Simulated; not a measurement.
Some values are withheld and marked by numbers in brackets.

**Lattice dynamics of LiCuB2O4 (built on the sites of a database entry of LiBO2)**

Symmetry: I-4, No. 82, tetragonal system. The conventional cell has a = 4.181 Å, b = 4.181 Å, c = 6.743 Å, α = 90.00°, β = 90.00°, γ = 90.00°. Nearest to Cu lie 4 O at 2.00 Å. Nearest to Li lie 4 O at 1.98 Å. Nearest to B lie 4 O at 1.48 Å. B has 4 O at 1.48 Å nearest. O has 2 B at 1.48 Å and 1 Li at 1.98 Å and 1 Cu at 2.00 Å nearest. Farther neighbours and most contacts between anions are not listed.

| Property | Result |
| --- | --- |
| method | DFT LDA, scalar-relativistic, plane waves, PAW |
| program | unnamed code |
| settings of one run | cutoff 420 eV, 8×8×8 k-mesh, 2×2×2 q-mesh, fixed occupations |
| cost | 2 runs, 3.6 min in all on 8 threads of AMD EPYC 9R45, shared host (the runs of this entry) |
| notes | The structure was built from a prototype and need not be the compound’s stable phase. The program’s warnings: phonon interpolation lacks quadrupole term. The program warns that the interpolation holds no quadrupole term, so branches close to Γ can be off in this crystal. The starting cell was built on a prototype and not taken from a measurement, so the phase need not exist. The q mesh stands for a supercell only 8.4 Å across, so branches between the solved wavevectors are rough. These are harmonic frequencies at zero temperature: anharmonic shifts, linewidths and thermal expansion are left out. |
| space group (within 0.01 Å) | I-4 |
| volume per atom | 7.37 Å³ |
| gap on the k-mesh | 2.50 eV |
| highest optical mode at the zone centre (no LO-TO term) | [1] |
| top of the zone-centre spectrum with the field | 1134 cm⁻¹ |
| lowest optical zone-centre mode | 174 cm⁻¹ |
| mean high-frequency dielectric constant | 3.72 |
| mean static dielectric constant | 8.32 |
| largest Born charge (third of the trace) | 2.65 e |
| lowest mode on the q mesh (acoustic modes at Γ apart) | 118 cm⁻¹ |
| highest frequency on the path or at a solved wavevector | 1134 cm⁻¹ |
| imaginary modes on the 2×2×2 q mesh | none |

Fill in the bracketed values.

[1] highest optical mode at the zone centre (no LO-TO term) (LiCuB2O4 (built on the sites of a database entry of LiBO2)): 935 cm⁻¹. Without the field, the optical modes at Γ span 174 to 935 cm⁻¹.

[Hosts, paths, dates, database ids (printed as entryN), source tags and the programs' standing remarks are cut or masked in the printed files.]
